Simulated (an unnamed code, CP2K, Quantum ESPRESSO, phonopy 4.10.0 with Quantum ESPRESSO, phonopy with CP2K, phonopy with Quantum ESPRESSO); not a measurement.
# HfTe3Pb (Pm-3m): converging finite-displacement phonons

Aim: how the phonons of HfTe3Pb (Pm-3m) from displaced cells move with one setting.

Method: DFT LDA, scalar-relativistic, plane waves, JTH PAW pseudopotentials (first level), in Quantum ESPRESSO 7.5.

The structure was built from a prototype and need not be the compound's stable phase.

## 1. Set-up

It takes space group Pm-3m (No. 221, cubic). Conventional cell: a = 5.665 Å, b = 5.665 Å, c = 5.665 Å, α = 90.00°, β = 90.00°, γ = 90.00°. Pb has 12 Te at 4.01 Å nearest. Nearest to Hf lie 6 Te at 2.83 Å. Nearest to Te lie 2 Hf at 2.83 Å. Farther neighbours and most contacts between anions are not listed.

## 2. A probe with smearing

A cheap run with smearing and empty bands tells whether the crystal has a gap, which sets the smearing width and the k meshes later on.

This step: DFT LDA, scalar-relativistic, plane waves, PAW; PAW set soft_1 (unnamed code).

The input, input.yaml:

```yaml
crystal:
  lattice:
    - [5.6648, 0.0, 0.0]
    - [0.0, 5.6648, 0.0]
    - [0.0, 0.0, 5.6648]
  atoms:
    - { symbol: Pb, position: [0.0, 0.0, 0.0] }
    - { symbol: Hf, position: [0.5, 0.5, 0.5] }
    - { symbol: Te, position: [0.5, 0.5, 0.0] }
    - { symbol: Te, position: [0.5, 0.0, 0.5] }
    - { symbol: Te, position: [0.0, 0.5, 0.5] }
kpoints:
  mp_grid: { grid: [4, 4, 4] }
hamiltonian:
  xc: lda
  pseudopotentials: { kind: paw, paw: { folder: soft_1 }, xc_functional: pbe }
scf:
  occupations: { method: gaussian, width: 0.1 }
output:
  forces: true
  stress: true
  eigenvalues: true
```

The run is started by

```
$ dft run input.yaml --threads 4 --pin off --max-ram 9216MiB --backend cpu --events-out ev --progress --plain --runs-dir out
```

Numbers of over 12 decimals in the logs are rounded to 6 here.

The program printed:

```text
Engine: dft, aarch64-unknown-linux-gnu
Pseudopotentials: kind: paw
Pseudopotential: Pb, paw, valence charge 14, recommended cutoff 420 eV (normal), soft_1/Pb.paw
Pseudopotential: Hf, paw, valence charge 26, recommended cutoff 420 eV (normal), soft_1/Hf.paw
Pseudopotential: Te, paw, valence charge 16, recommended cutoff 420 eV (normal), soft_1/Te.paw
Functional definition: SPW92
  exchange = slater_x
  correlation = pw_c
Crystal: 5 atoms, lattice volume = 181.783 Å³
Basis set: ecut = 420 eV, 3575 PW (Γ)
Bands: 53, of which v1, the nominal top of the filled ones, is band 44 counted from 1 (43 counted from 0)
Symmetry: 48 space group operations
Space group: Pm-3m (ITA 221), of the structure as read, at distance tolerance 5.7e-5 Å
k-points: 10 of 64
Non-local potential: Pb, projectors of the file, l = 0: 2, l = 1: 2, l = 2: 2, l = 3: 1
Non-local potential: Hf, projectors of the file, l = 0: 3, l = 1: 2, l = 2: 2, l = 3: 3
[...]
--- Forces (eV/Å), atoms counted from 1 ---
  atom   1  Pb    -0.00000000     0.00000000     0.00000000
  atom   2  Hf     0.00000000     0.00000000     0.00000000
  atom   3  Te     0.00000000    -0.00000000    -0.00000000
  atom   4  Te     0.00000000    -0.00000000    -0.00000000
  atom   5  Te     0.00000000     0.00000000    -0.00000000
  max |Σ_I F_I| component: 1.53e-28 eV/Å
--- Stress (GPa, compression-positive) ---
       -5.108338      -0.000000       0.000000
       -0.000000      -5.108338       0.000000
        0.000000       0.000000      -5.108338
  P = ⅓ Tr σ = -5.1083 GPa (-51.083 kbar)
--- Band table (eV; the first three rows and the last of 10) ---
  k-point 0: bands = [... 40 lower, 7.0199, 7.2436, 7.2436, 7.2436, 8.0791, 8.0791, 8.0791, 9.8912, ... 5 higher]
  k-point 1: bands = [... 40 lower, 6.3844, 6.7825, 7.2907, 7.2907, 8.0998, 8.7955, 8.9843, 8.9843, ... 5 higher]
  k-point 2: bands = [... 40 lower, 6.4263, 6.5795, 7.4672, 7.4672, 7.9006, 8.1209, 8.8807, 8.8807, ... 5 higher]
  k-point 9: bands = [... 40 lower, 4.6925, 8.3125, 8.3125, 8.3125, 8.9633, 8.9633, 8.9633, 11.3681, ... 5 higher]
[key lines of the parts left out:]
SCF converged after 12 iterations
Free energy (F): -47563.906348 eV
Fermi energy:    8.034722 eV
```

The job ended after 2.8 s (4 threads of Arm Neoverse V1, shared host; peak memory 0.54 GiB; 10 s of CPU time).

Numbers from this step:

| Property | Result |
| --- | --- |
| pressure | -5.108 GPa |
| volume per atom | 36.36 Å³ |
| gap on the k-mesh | 0 eV |

No gap opens on this mesh, so smearing is kept; the start stands at -5.1 GPa.

## 3. Relaxing the cell, Quantum ESPRESSO LDA

A level has its own equilibrium cell, which is sought here; levels that aren't relaxed below take the first one's cell. Plane waves with JTH PAW potentials: the basis doesn't move with the atoms and converges with the cutoff.

This step: DFT LDA, scalar-relativistic, plane waves, JTH PAW pseudopotentials (Quantum ESPRESSO 7.5).

The input, relax.py:

```python
import os
import numpy as np
from ase.io import read, write
from ase.calculators.espresso import Espresso, EspressoProfile
from ase.constraints import FixSymmetry
from ase.optimize import BFGS
from ase.filters import FrechetCellFilter

def calculator(label):
    return Espresso(profile=EspressoProfile(command='mpirun -n 4 pw.x -nk 4', pseudo_dir=os.path.abspath('pseudo')), directory=label,
                    pseudopotentials={'Pb': 'Pb.upf', 'Hf': 'Hf.upf', 'Te': 'Te.upf'}, kpts=(6, 6, 6),
                    input_data=dict(ecutwfc=54.0, ecutrho=270.0, occupations='smearing', smearing='fd', degauss=0.00735, conv_thr=1e-10,
                                    mixing_beta=0.7, electron_maxstep=200, tprnfor=True, tstress=True))

atoms = read('POSCAR')
atoms.set_constraint(FixSymmetry(atoms, symprec=1e-3))
atoms.calc = calculator('relax')
opt = BFGS(FrechetCellFilter(atoms), trajectory='relax.traj')
if not opt.run(fmax=0.002, steps=80):
    raise RuntimeError('relaxation not converged')
print('cell', atoms.cell.cellpar().round(4), 'volume per atom', round(atoms.get_volume() / len(atoms), 4))
```

The input, POSCAR:

```
Pb Hf Te
 1.0000000000000000
     5.6647999999999996    0.0000000000000000    0.0000000000000000
     0.0000000000000000    5.6647999999999996    0.0000000000000000
     0.0000000000000000    0.0000000000000000    5.6647999999999996
 Pb  Hf  Te 
   1   1   3
Direct
  0.0000000000000000  0.0000000000000000  0.0000000000000000
  0.5000000000000000  0.5000000000000000  0.5000000000000000
  0.5000000000000000  0.5000000000000000  0.0000000000000000
  0.5000000000000000  0.0000000000000000  0.5000000000000000
  0.0000000000000000  0.5000000000000000  0.5000000000000000
```

The run is started by

```
$ python relax.py
```

The program printed:

```text
[clock times left out]
Step          Energy          fmax
BFGS:    0   -35106.621941        1.147309
BFGS:    1   -35106.675366        1.059627
BFGS:    2   -35106.943023        0.181416
BFGS:    3   -35106.951471        0.022877
BFGS:    4   -35106.951381        0.000179
cell [ 5.4549  5.4549  5.4549 90.     90.     90.    ] volume per atom 32.4638
```

Relaxation path:

| step | energy less that of the first step (eV) | volume (Å³) |
| --- | --- | --- |
| 1 | 0.0000 | 181.78 |
| 2 | -0.0534 | 180.00 |
| 3 | -0.3211 | 159.83 |
| 4 | -0.3295 | 162.64 |
| 5 | -0.3294 | 162.32 |

| conventional cell, symmetrised | before | after | change |
| --- | --- | --- | --- |
| a (Å) | 5.665 | 5.455 | -3.7 % |
| b (Å) | 5.665 | 5.455 | -3.7 % |
| c (Å) | 5.665 | 5.455 | -3.7 % |
| volume (Å³/atom) | 36.36 | 32.46 | -10.7 % |

The relaxed structure:

```xyz
5
Lattice="5.4549 0.0000 0.0000 0.0000 5.4549 0.0000 0.0000 0.0000 5.4549" Properties=species:S:1:pos:R:3 pbc="T T T"
Pb    0.0000    0.0000    0.0000
Hf    2.7275    2.7275    2.7275
Te    2.7275    2.7275    0.0000
Te    2.7275    0.0000    2.7275
Te    0.0000    2.7275    2.7275
```

Numbers from this step:

* volume per atom: 32.46 Å³

The cutoff is raised for this step, since the stress converges more slowly than the forces and a low one would shrink the cell.

## 4. Displaced cells, Quantum ESPRESSO LDA (own cell)

At the zone centre all cells move alike, so single atoms of the unit cell are moved, by 0.02 Å along the few directions that symmetry leaves unlike. A plane-wave run of another program serves as the yardstick of the series.

The input, forces.py:

```python
import os
import numpy as np
from ase.io import read, write
from ase.calculators.espresso import Espresso, EspressoProfile
from glob import glob

def calculator(label):
    return Espresso(profile=EspressoProfile(command='mpirun -n 4 pw.x -nk 4', pseudo_dir=os.path.abspath('pseudo')), directory=label,
                    pseudopotentials={'Pb': 'Pb.upf', 'Hf': 'Hf.upf', 'Te': 'Te.upf'}, kpts=(6, 6, 6),
                    input_data=dict(ecutwfc=40.0, ecutrho=200.0, occupations='smearing', smearing='fd', degauss=0.00735, conv_thr=1e-10,
                                    mixing_beta=0.7, electron_maxstep=200, tprnfor=True, tstress=False))

forces = []
for name in sorted(glob('POSCAR-*')):
    atoms = read(name, format='vasp')
    atoms.calc = calculator(name.replace('POSCAR', 'disp'))
    forces.append(atoms.get_forces())
    print(name, 'energy', round(atoms.get_potential_energy(), 6), 'eV  largest force', round(float(abs(forces[-1]).max()), 5), 'eV/A', flush=True)
np.save('forces.npy', np.array(forces))
```

The input, POSCAR:

```
Pb Hf Te
 1.0000000000000000
     5.4549397000000024    0.0000000000000000    0.0000000000000000
     0.0000000000000000    5.4549397000000024    0.0000000000000000
     0.0000000000000000    0.0000000000000000    5.4549397000000024
 Pb  Hf  Te 
   1   1   3
Direct
  0.0000000000000000  0.0000000000000000  0.0000000000000000
  0.4999999999999999  0.4999999999999999  0.4999999999999999
  0.4999999999999999  0.4999999999999999  0.0000000000000000
  0.4999999999999999  0.0000000000000000  0.4999999999999999
  0.0000000000000000  0.4999999999999999  0.4999999999999999
```

The input, displace.py:

```python
import phonopy
from phonopy.interface.calculator import read_crystal_structure, write_supercells_with_displacements

cell, info = read_crystal_structure('POSCAR', interface_mode='vasp')
ph = phonopy.Phonopy(cell, supercell_matrix=[1, 1, 1], primitive_matrix='P')
ph.generate_displacements(distance=0.02)
write_supercells_with_displacements('vasp', ph.supercell, ph.supercells_with_displacements)
ph.save('phonopy_disp.yaml')
print(len(ph.supercells_with_displacements), 'displaced supercells of', len(ph.supercell), 'atoms')
```

The run is started by

```
$ python displace.py
$ python forces.py
```

The program printed:

```text
POSCAR-001 energy -35106.91475 eV  largest force 0.04791 eV/A
POSCAR-002 energy -35106.912975 eV  largest force 0.19597 eV/A
POSCAR-003 energy -35106.913055 eV  largest force 0.19263 eV/A
```

Hardware: 4 MPI ranks.

The largest force components lie between 0.048 and 0.20 eV/Å. The forces are taken at 40 Ry, well under the cutoff of the relaxation, so they carry a larger basis error.

## 5. From forces to phonons, Quantum ESPRESSO LDA (own cell)

Forces over shifts give the constants, symmetry fills in the rest, and the drift of the forces is removed so that the acoustic modes vanish at Γ.

The input, phonons.py:

```python
import numpy as np
import phonopy

ph = phonopy.load('phonopy_disp.yaml', produce_fc=False, is_nac=False)
f = np.load('forces.npy')
ph.forces = f - f.mean(axis=1, keepdims=True)
ph.produce_force_constants()
ph.symmetrize_force_constants()
ph.run_qpoints([[0, 0, 0]])
print('THz', np.round(ph.qpoints.frequencies[0], 3))
ph.set_irreps([0, 0, 0], degeneracy_tolerance=0.05)
ph.show_irreps()
```

The run is started by

```
$ python phonons.py
```

The program printed:

```text
THz [-2.265 -2.265 -2.265 -2.001 -2.001 -2.001 -0.954 -0.954 -0.954 -0.
 -0.     0.     6.056  6.056  6.056]

-------------------------------
  Irreducible representations
-------------------------------
q-point: [0. 0. 0.]
Point group: m-3m
Point group at q-point: m-3m

Original rotation matrices:

     1         2         3         4         5         6
 --------  --------  --------  --------  --------  --------
  1  0  0  -1  0  0   0 -1  0   0  1  0  -1  0  0   1  0  0
  0  1  0   0 -1  0   1  0  0  -1  0  0   0 -1  0   0  1  0
  0  0  1   0  0 -1   0  0  1   0  0 -1   0  0  1   0  0 -1

     7         8         9        10        11        12
 --------  --------  --------  --------  --------  --------
  0  1  0   0 -1  0   1  0  0  -1  0  0   0 -1  0   0  1  0
 -1  0  0   1  0  0   0 -1  0   0  1  0  -1  0  0   1  0  0
  0  0  1   0  0 -1   0  0 -1   0  0  1   0  0 -1   0  0  1

    13        14        15        16        17        18
 --------  --------  --------  --------  --------  --------
 -1  0  0   1  0  0   0  1  0   0 -1  0   0  0  1   0  0 -1
  0  1  0   0 -1  0   1  0  0  -1  0  0   1  0  0  -1  0  0
  0  0 -1   0  0  1   0  0 -1   0  0  1   0  1  0   0 -1  0

    19        20        21        22        23        24
 --------  --------  --------  --------  --------  --------
  0  0  1   0  0 -1   0  0  1   0  0 -1   0  0  1   0  0 -1
  0 -1  0   0  1  0  -1  0  0   1  0  0   0  1  0   0 -1  0
  1  0  0  -1  0  0   0 -1  0   0  1  0  -1  0  0   1  0  0

    25        26        27        28        29        30
 --------  --------  --------  --------  --------  --------
  0  0 -1   0  0  1   0  0 -1   0  0  1   0  0 -1   0  0  1
  1  0  0  -1  0  0   0 -1  0   0  1  0  -1  0  0   1  0  0
  0 -1  0   0  1  0  -1  0  0   1  0  0   0  1  0   0 -1  0

    31        32        33        34        35        36
 --------  --------  --------  --------  --------  --------
  0  0 -1   0  0  1   0  1  0   0 -1  0   1  0  0  -1  0  0
[...]
37        38        39        40        41        42
 --------  --------  --------  --------  --------  --------
[...]
43        44        45        46        47        48
 --------  --------  --------  --------  --------  --------
[...]
Transformation matrix:

 1.000  0.000  0.000
 0.000  1.000  0.000
 0.000  0.000  1.000

Rotation matrices after transformation matrix:

     E         i        C4        S4       C4^2       sgh
 --------  --------  --------  --------  --------  --------
[...]
C4        S4       C4^2       sgh       C2        sgd
 --------  --------  --------  --------  --------  --------
[...]
C4^2       sgh       C2        sgd       C3        S6
 --------  --------  --------  --------  --------  --------
[...]
C2        sgd       C3        S6        C4        S4
 --------  --------  --------  --------  --------  --------
[...]
C3        S6        C2        sgd       C3        S6
 --------  --------  --------  --------  --------  --------
[...]
C4        S4        C3        S6        C4        S4
 --------  --------  --------  --------  --------  --------
[...]
0  1  0   0 -1  0   0  0  1   0  0 -1   0  0  1   0  0 -1
  1  0  0  -1  0  0   1  0  0  -1  0  0   0 -1  0   0  1  0

    C3        S6        C2        sgd       C3        S6
 --------  --------  --------  --------  --------  --------
  0 -1  0   0  1  0  -1  0  0   1  0  0   0 -1  0   0  1  0
  0  0  1   0  0 -1   0  0  1   0  0 -1   0  0 -1   0  0  1
 -1  0  0   1  0  0   0  1  0   0 -1  0   1  0  0  -1  0  0

    C2        sgd       C3        S6        C4        S4
 --------  --------  --------  --------  --------  --------
 -1  0  0   1  0  0   0  1  0   0 -1  0   1  0  0  -1  0  0
  0  0 -1   0  0  1   0  0 -1   0  0  1   0  0 -1   0  0  1
  0 -1  0   0  1  0  -1  0  0   1  0  0   0  1  0   0 -1  0

Character table:

  1 (  -2.265): T1u
    ( 3,   0.0) ( 3, 180.0) ( 1,   0.0) ( 1, 180.0) ( 1, 180.0) ( 1,   0.0)
    ( 1,   0.0) ( 1, 180.0) ( 1, 180.0) ( 1,   0.0) ( 1, 180.0) ( 1,   0.0)
    ( 1, 180.0) ( 1,   0.0) ( 1, 180.0) ( 1,   0.0) ( 0,   0.0) ( 0,   0.0)
    ( 1, 180.0) ( 1,   0.0) ( 0,   0.0) ( 0,   0.0) ( 1,   0.0) ( 1, 180.0)
    ( 0,   0.0) ( 0,   0.0) ( 1, 180.0) ( 1,   0.0) ( 0,   0.0) ( 0,   0.0)
    ( 1,   0.0) ( 1, 180.0) ( 0,   0.0) ( 0,   0.0) ( 1,   0.0) ( 1, 180.0)
    ( 0,   0.0) ( 0,   0.0) ( 1, 180.0) ( 1,   0.0) ( 0,   0.0) ( 0,   0.0)
    ( 1, 180.0) ( 1,   0.0) ( 0,   0.0) ( 0,   0.0) ( 1,   0.0) ( 1, 180.0)

  4 (  -2.001): T2u
    ( 3,   0.0) ( 3, 180.0) ( 1, 180.0) ( 1,   0.0) ( 1, 180.0) ( 1,   0.0)
    ( 1, 180.0) ( 1,   0.0) ( 1, 180.0) ( 1,   0.0) ( 1,   0.0) ( 1, 180.0)
    ( 1, 180.0) ( 1,   0.0) ( 1,   0.0) ( 1, 180.0) ( 0,   0.0) ( 0,   0.0)
    ( 1,   0.0) ( 1, 180.0) ( 0,   0.0) ( 0,   0.0) ( 1, 180.0) ( 1,   0.0)
    ( 0,   0.0) ( 0,   0.0) ( 1,   0.0) ( 1, 180.0) ( 0,   0.0) ( 0,   0.0)
    ( 1, 180.0) ( 1,   0.0) ( 0,   0.0) ( 0,   0.0) ( 1, 180.0) ( 1,   0.0)
    ( 0,   0.0) ( 0,   0.0) ( 1,   0.0) ( 1, 180.0) ( 0,   0.0) ( 0,   0.0)
    ( 1,   0.0) ( 1, 180.0) ( 0,   0.0) ( 0,   0.0) ( 1, 180.0) ( 1,   0.0)

  7 (  -0.954): T1u
[...]
10 (  -0.000): T1u
[...]
13 (   6.056): T1u
    ( 3,   0.0) ( 3, 180.0) ( 1,   0.0) ( 1, 180.0) ( 1, 180.0) ( 1,   0.0)
    ( 1,   0.0) ( 1, 180.0) ( 1, 180.0) ( 1,   0.0) ( 1, 180.0) ( 1,   0.0)
    ( 1, 180.0) ( 1,   0.0) ( 1, 180.0) ( 1,   0.0) ( 0,   0.0) ( 0,   0.0)
    ( 1, 180.0) ( 1,   0.0) ( 0,   0.0) ( 0,   0.0) ( 1,   0.0) ( 1, 180.0)
    ( 0,   0.0) ( 0,   0.0) ( 1, 180.0) ( 1,   0.0) ( 0,   0.0) ( 0,   0.0)
    ( 1,   0.0) ( 1, 180.0) ( 0,   0.0) ( 0,   0.0) ( 1,   0.0) ( 1, 180.0)
    ( 0,   0.0) ( 0,   0.0) ( 1, 180.0) ( 1,   0.0) ( 0,   0.0) ( 0,   0.0)
    ( 1, 180.0) ( 1,   0.0) ( 0,   0.0) ( 0,   0.0) ( 1,   0.0) ( 1, 180.0)
```

Numbers from this step:

```
highest optical zone-centre mode (no LO-TO term) : 202.0 cm⁻¹
lowest optical zone-centre mode                  : -75.55 cm⁻¹
```

No LO-TO term; unit eigenvectors of the mass-weighted matrix. Modes at Γ, with each element's share of the kinetic energy (negative means imaginary):

| mode | frequency (cm⁻¹) | symmetry | Pb % | Hf % | Te % |
| --- | --- | --- | --- | --- | --- |
| 1 | -75.5 | T1u | 51 | 1 | 48 |
| 2 | -75.5 | T1u | 51 | 1 | 48 |
| 3 | -75.5 | T1u | 51 | 1 | 48 |
| 4 | -66.8 | T2u | 0 | 0 | 100 |
| 5 | -66.8 | T2u | 0 | 0 | 100 |
| 6 | -66.8 | T2u | 0 | 0 | 100 |
| 7 | -31.8 | T1u | 22 | 50 | 28 |
| 8 | -31.8 | T1u | 22 | 50 | 28 |
| 9 | -31.8 | T1u | 22 | 50 | 28 |
| 10 | 0.0 | T1u | 27 | 23 | 50 |
| 11 | 0.0 | T1u | 27 | 23 | 50 |
| 12 | 0.0 | T1u | 27 | 23 | 50 |
| 13 | 202.0 | T1u | 0 | 26 | 74 |
| 14 | 202.0 | T1u | 0 | 26 | 74 |
| 15 | 202.0 | T1u | 0 | 26 | 74 |

Displacements in mode 2 (-75.5 cm⁻¹), the largest set to 1:
```
Pb1  0.10  1.00 -0.95
Hf2  0.02  0.16 -0.16
Te3 -0.08 -0.86  0.12
Te4 -0.08 -0.12  0.82
Te5 -0.01 -0.86  0.82
```

Displacements in mode 9 (-31.8 cm⁻¹), the largest set to 1:
```
Pb1  0.18 -0.33 -0.61
Hf2 -0.30  0.54  1.00
Te3  0.14 -0.26  0.57
Te4  0.14  0.31 -0.48
Te5 -0.17 -0.26 -0.48
```

The lowest optical mode at Γ is imaginary, 76i cm⁻¹.

## 6. Forces on displaced atoms, shift 0.02 Å

A small shift can drown in the noise of the forces and a large one picks up anharmonic terms, so the shift is scanned. Gaussian orbitals (DZVP-MOLOPT-SR-GTH) carry the states and a plane-wave grid the density; both limit the forces.

This step: DFT LDA, Gaussian and plane waves, DZVP-MOLOPT-SR-GTH basis, GTH pseudopotentials (CP2K 2026.2).

The input, forces.py:

```python
import os
import numpy as np
from ase.io import read, write
from ase.units import Rydberg
from ase.calculators.cp2k import CP2K
from glob import glob

INP = '''&FORCE_EVAL
 &DFT
  &XC
   &XC_FUNCTIONAL PADE
   &END
  &END
  &MGRID
   REL_CUTOFF 60
  &END
  &QS
   EPS_DEFAULT 1E-12
  &END
  &KPOINTS
   SCHEME MONKHORST-PACK 8 8 8
   GAMMA_CENTERED T
  &END
  &SCF
   EPS_SCF 2E-8
   SCF_GUESS ATOMIC
   ADDED_MOS 10
   &DIAGONALIZATION
   &END
   &MIXING
    METHOD BROYDEN_MIXING
    ALPHA 0.2
    NBUFFER 10
   &END
   &SMEAR
    METHOD FERMI_DIRAC
    ELECTRONIC_TEMPERATURE 1160
   &END
  &END
 &END
&END'''

def calculator(label):
    return CP2K(command='mpirun -n 4 cp2k.psmp -s', label=label, xc=None, basis_set='DZVP-MOLOPT-SR-GTH', basis_set_file='BASIS_MOLOPT',
                potential_file='GTH_POTENTIALS', pseudo_potential='GTH-PADE', cutoff=800 * Rydberg, max_scf=200,
                stress_tensor=False, print_level='MEDIUM', inp=INP)

forces = []
for name in sorted(glob('POSCAR-*')):
    atoms = read(name, format='vasp')
    atoms.calc = calculator(name.replace('POSCAR', 'disp'))
    forces.append(atoms.get_forces())
    print(name, 'energy', round(atoms.get_potential_energy(), 6), 'eV  largest force', round(float(abs(forces[-1]).max()), 5), 'eV/A', flush=True)
    atoms.calc.close()
np.save('forces.npy', np.array(forces))
```

POSCAR is that of step 4.

displace.py is that of step 4.

The run is started by

```
$ python displace.py
$ python forces.py
```

The program printed:

```text
POSCAR-001 energy -2121.288583 eV  largest force 0.0451 eV/A
POSCAR-002 energy -2121.286789 eV  largest force 0.18772 eV/A
POSCAR-003 energy -2121.286895 eV  largest force 0.18979 eV/A
```

Hardware: 4 MPI ranks.

The largest force components lie between 0.045 and 0.19 eV/Å.

(Part 1 of 3 ends here.)

[Host names and launcher messages were left out of these logs when they were recorded.]

[Logs are printed without paths, hosts, clocks, repeated set-up lines and the standing remarks that a program may print on its own settings, such as how far it seeks lower states.]

[Hosts, paths, dates, database ids (printed as entryN), source tags and the programs' standing remarks are cut or masked in the printed files.]
